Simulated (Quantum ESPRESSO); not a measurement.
# Angle-resolved view of the (110) face of bcc Mo (8-atom slab), part 5 of 5

Wanted: the bands by layer, the work function or ionisation potential, and valence spectra of the (110) face of bcc Mo (8-atom slab).

Quantum ESPRESSO 7.5; DFT, PBEsol, plane waves, ultrasoft GBRV pseudopotentials, scalar-relativistic.

So far, work function, upper face (eV): step 4 (planar potential and vacuum level) 4.67.

## Step 6: Bands by layer (continued)

A(k,E), top over k along the path and E. Zero: Fermi level.

Ten even steps from '_' (0.01 eV⁻¹) to '@' (3.26 eV⁻¹), each cell a mean:
```
______________________....__________________________________
______________________::..__________________________________
..____________________::..________________________......__..
==++::______________::::--++++______________....--++====++++
%%**##::..----______==++####****....==::____::--::::....::##
..::--**==++==::__--++==..::::==++====++::::----::::....--::
::..__--::::::==--##++::::::....::--..::--==++++--::..::==::
__::....==::..==++==::....__::__----::::==++..__::++----::__
::..::..----::==****..__..::..::::==::::**____..==..==--..::
..::::==::**@@@@++..........::==----%%@@++++==++......::::..
..::==++****==++%%::....__..::++**##++++##**++--::::--==::__
__..--==--....::====::....__::--==::....::==++--..------..__
**++++==::....::..----::--++++++--::..::--==++++++--====++**
==--::::------..__::::..::==--..::------....--====++****====
::------________::====::::::--==::________==++++**####--::::
----::----____::--========----::==::____::----====::..------
------..--==--==....==++==--==--..==------....__________----
....__....::--....____----..__......--::....______________..
________........________________..........__________________
__________......__________________........__________________
____________..______________________....____________________
____________________________________________________________
```
Columns: k along the path (Å⁻¹) from 0 to 6.20 (not evenly spaced); rows upwards: E (eV) from -7.7 to 3.7.

A(k,E), middle over k along the path and E. Zero: Fermi level.

Ten even steps from '0' (0.01 eV⁻¹) to '9' (4.96 eV⁻¹), each cell a mean:
```
000000000001100000000000000000
000000000001000000000000000000
000000000002100000000000001000
331000000011232000000001243233
866212200043576511310012321127
122755410132112465441223332131
210111243443320011123443212222
020022224421112012223300101120
112022133511012012122000200111
213124666121212323563123111322
123766578311012567669954534421
012452234211101353122573134210
346532222221235643223345454533
653122200322465112220133444566
222200001542222210000245789322
332320013354332231002336531433
235133231245324314223110000132
310212311104421111331100000003
000111111000000011111100000000
000010010000000001001000000000
000001210000000001210000000000
000000000000000000000000000000
```
Columns: k along the path (Å⁻¹) from 0 to 6.20 (not evenly spaced); rows upwards: E (eV) from -7.7 to 3.7.

Peaks of A(k,E) at the labelled points: for each region the eleven nearest the zero at most, each over 6 % of that point's highest, and the highest may be left out; weight and spread sum the levels within three half widths or 0.3 eV, so near peaks share levels. Peaks of the spectral function, the first 40 of 165 rows:

| point | weight on | E (eV) | A (1/eV) | weight near the peak | rms spread of levels (eV) |
| --- | --- | --- | --- | --- | --- |
| (½,0) | total | -3.98 | 8.553 | 2 | 0 |
| (½,0) | total | -3.36 | 11.48 | 4 | 0.058 |
| (½,0) | total | -3.28 | 11.76 | 6 | 0.157 |
| (½,0) | total | -3 | 10.04 | 6 | 0.195 |
| (½,0) | total | -2.8 | 9.332 | 4 | 0.109 |
| (½,0) | total | -1.42 | 8.139 | 2 | 0 |
| (½,0) | total | -0.64 | 8.183 | 2 | 0 |
| (½,0) | total | 0.38 | 8.169 | 2 | 0 |
| (½,0) | total | 1.46 | 19.36 | 10 | 0.136 |
| (½,0) | total | 1.68 | 18.08 | 8 | 0.108 |
| (½,0) | total | 2.34 | 4.361 | 1 | 0 |
| (½,0) | top | -4.52 | 2.279 | 0.543 | 0 |
| (½,0) | top | -3.98 | 2.14 | 0.503 | 0 |
| (½,0) | top | -3.28 | 2.128 | 1.277 | 0.16 |
| (½,0) | top | -3 | 3.094 | 1.69 | 0.181 |
| (½,0) | top | -2.8 | 3.079 | 1.326 | 0.109 |
| (½,0) | top | -1.42 | 1.744 | 0.426 | 0 |
| (½,0) | top | -0.64 | 2.271 | 0.557 | 0 |
| (½,0) | top | 0.38 | 2.01 | 0.491 | 0 |
| (½,0) | top | 1.48 | 4.854 | 2.617 | 0.135 |
| (½,0) | top | 1.68 | 5.079 | 2.129 | 0.105 |
| (½,0) | top | 2.34 | 1.349 | 0.314 | 0 |
| (½,0) | middle | -4.5 | 3.589 | 0.866 | 0 |
| (½,0) | middle | -3.98 | 2.817 | 0.646 | 0 |
| (½,0) | middle | -3.38 | 5.766 | 1.864 | 0.057 |
| (½,0) | middle | -3 | 3.237 | 1.814 | 0.191 |
| (½,0) | middle | -2.8 | 2.386 | 1.111 | 0.108 |
| (½,0) | middle | -1.42 | 3.332 | 0.823 | 0 |
| (½,0) | middle | -0.64 | 2.338 | 0.565 | 0 |
| (½,0) | middle | 0.38 | 3.607 | 0.891 | 0 |
| (½,0) | middle | 1.46 | 7.175 | 3.429 | 0.135 |
| (½,0) | middle | 1.68 | 5.685 | 2.744 | 0.111 |
| (½,0) | middle | 2.34 | 1.437 | 0.329 | 0 |
| Γ | total | -1.78 | 6.179 | 4 | 0.114 |
| Γ | total | -1.5 | 14.61 | 9 | 0.171 |
| Γ | total | -1.42 | 14.55 | 8 | 0.127 |
| Γ | total | -1.28 | 14.91 | 8 | 0.154 |
| Γ | total | -1.02 | 6.832 | 5 | 0.163 |
| Γ | total | -0.88 | 5.921 | 2 | 0.079 |
| Γ | total | -0.38 | 4.57 | 1 | 0 |

States with weight above 0.08 nearest the zero at (½,0) of the zone, within the window kept, -7.1 to 3.7 eV (levels that the program groups as degenerate share a row):

| E (eV) | weight, total | weight, top | weight, middle |
| --- | --- | --- | --- |
| -2.79 | 2.00 | 0.68 | 0.47 |
| -1.41 | 2.00 | 0.43 | 0.82 |
| -0.64 | 2.00 | 0.56 | 0.56 |
| 0.39 | 2.00 | 0.49 | 0.89 |
| 1.34 | 2.00 | 0.49 | 0.68 |
| 1.45 | 2.00 | 0.43 | 0.99 |
| 1.49 | 2.00 | 0.56 | 0.52 |
| 1.67 | 2.00 | 0.70 | 0.45 |
| 1.70 | 2.00 | 0.44 | 0.78 |
| 2.35 | 1.00 | 0.31 | 0.33 |

States with weight above 0.08 nearest the zero at Γ of the zone, within the window kept, -7.1 to 3.7 eV (levels that the program groups as degenerate share a row):

| E (eV) | weight, total | weight, top | weight, middle |
| --- | --- | --- | --- |
| -1.26 | 1.00 | 0.46 | 0.04 |
| -1.24 | 1.00 | 0.47 | 0.03 |
| -1.02 | 1.00 | 0.34 | 0.15 |
| -0.87 | 1.00 | 0.26 | 0.35 |
| -0.38 | 1.00 | 0.27 | 0.45 |
| 0.12 | 1.00 | 0.25 | 0.44 |
| 0.62 | 1.00 | 0.19 | 0.46 |
| 0.97 | 1.00 | 0.33 | 0.14 |
| 1.10 | 1.00 | 0.28 | 0.42 |
| 1.12 | 1.00 | 0.15 | 0.48 |

States with weight above 0.08 nearest the zero at (0,½) of the zone, within the window kept, -7.1 to 3.7 eV (levels that the program groups as degenerate share a row):

| E (eV) | weight, total | weight, top | weight, middle |
| --- | --- | --- | --- |
| -1.44 | 1.00 | 0.26 | 0.35 |
| -1.25 | 1.00 | 0.20 | 0.46 |
| -0.14 | 1.00 | 0.26 | 0.43 |
| 0.04 | 1.00 | 0.20 | 0.36 |
| 0.30 | 1.00 | 0.14 | 0.50 |
| 0.53 | 1.00 | 0.14 | 0.60 |
| 0.86 | 1.00 | 0.29 | 0.23 |
| 1.23 | 1.00 | 0.38 | 0.12 |
| 1.27 | 1.00 | 0.32 | 0.24 |
| 1.50 | 1.00 | 0.28 | 0.37 |

States with weight above 0.08 nearest the zero at (½,½) of the zone, within the window kept, -7.1 to 3.7 eV (levels that the program groups as degenerate share a row):

| E (eV) | weight, total | weight, top | weight, middle |
| --- | --- | --- | --- |
| -2.79 | 2.00 | 0.68 | 0.47 |
| -1.41 | 2.00 | 0.43 | 0.82 |
| -0.64 | 2.00 | 0.56 | 0.56 |
| 0.39 | 2.00 | 0.49 | 0.89 |
| 1.34 | 2.00 | 0.49 | 0.68 |
| 1.45 | 2.00 | 0.43 | 0.99 |
| 1.49 | 2.00 | 0.56 | 0.52 |
| 1.67 | 2.00 | 0.70 | 0.45 |
| 1.70 | 2.00 | 0.44 | 0.78 |
| 2.35 | 1.00 | 0.31 | 0.33 |

## Step 7: Outcome

| Item | Value |
| --- | --- |
| work function | 4.67 eV |
| states held at the top | -1.24 eV at Γ (47 % on each face); -1.26 eV at Γ (46 % on each face) |
| Mo 4d centre of the filled part above −10 eV, from the plotted curve, middle | -2.85 eV |
| Mo 4d centre of the filled part above −10 eV, from the plotted curve, layer 3 | -2.86 eV |
| Mo 4d centre of the filled part above −10 eV, from the plotted curve, layer 1 | -2.40 eV |

What this shows: The Fermi level of the (110) face of bcc Mo (8-atom slab) lies 4.67 eV below the vacuum. 2 levels of weight over 0.3 between −3.0 and 3.0 eV at the labelled points keep to the outer layers (over 36 % in the top region, under 6 % in the middle), as surface states do (in so thin a slab a quantum-well level with a node in the middle can look the same); of these the nearest to the zero is at -1.24 eV (Γ). At 21.2 eV the valence spectrum has its highest listed peaks within 8.55 eV at 1.7 eV (Mo 4d), 3.0 eV (Mo 4d) and 4.0 eV (Mo 4d). At 1486.7 eV the valence spectrum has its highest listed peaks within 8.55 eV at 1.7 eV (Mo 4d), 3.0 eV (Mo 4d) and 4.0 eV (Mo 4d). The shell named is the one with most of the intensity, cross sections included, not always the one with most states there. In the main run, from 1486.7 eV towards hard X-rays the Mo 5s share grows by 25 points, as its cross section falls more slowly with photon energy than those of the shells it gains on. Small or evenly spaced maxima in the DOS and spectra can be ripples of the k-mesh or the slab's few quantum-well levels.

Measured cost of this study's runs, whether or not they are used above (PBEsol, Mo, 8 atoms, cutoff 544.2 eV), on shared hosts:

| program | run | k-mesh | hardware | wall time |
| --- | --- | --- | --- | --- |
| Quantum ESPRESSO's pw.x | relaxation of atoms (stopped at its time limit) | 14×14×1 | 4 MPI ranks of Arm Neoverse V2 | 26 min |
| Quantum ESPRESSO's pw.x | SCF | 16×16×1 | 4 MPI ranks of Arm Neoverse V2 | 5.3 min |
| Quantum ESPRESSO's pp.x and average.x | post-processing | 16×16×1 | 1 thread of Arm Neoverse V2 | 1.6 s |
| Quantum ESPRESSO's projwfc.x | projections | 16×16×1 | 4 MPI ranks of Arm Neoverse V2 | 5.3 s |
| Quantum ESPRESSO's pw.x | bands at fixed density | – | 4 MPI ranks of Arm Neoverse V2 | 81 s |

Each time is that of one step. Some steps read the files of earlier runs, which need not all be listed here.

[Logs are printed without paths, hosts, clocks, repeated set-up lines and the standing remarks that a program may print on its own settings, such as how far it seeks lower states.]

[Hosts, paths, dates, database ids (printed as entryN), source tags and the programs' standing remarks are cut or masked in the printed files.]

[Maps of the electrostatic potential energy from the unnamed code leave out the sawtooth potential of an applied field or a dipole correction, so their vacuum need not be flat; work functions include it.]
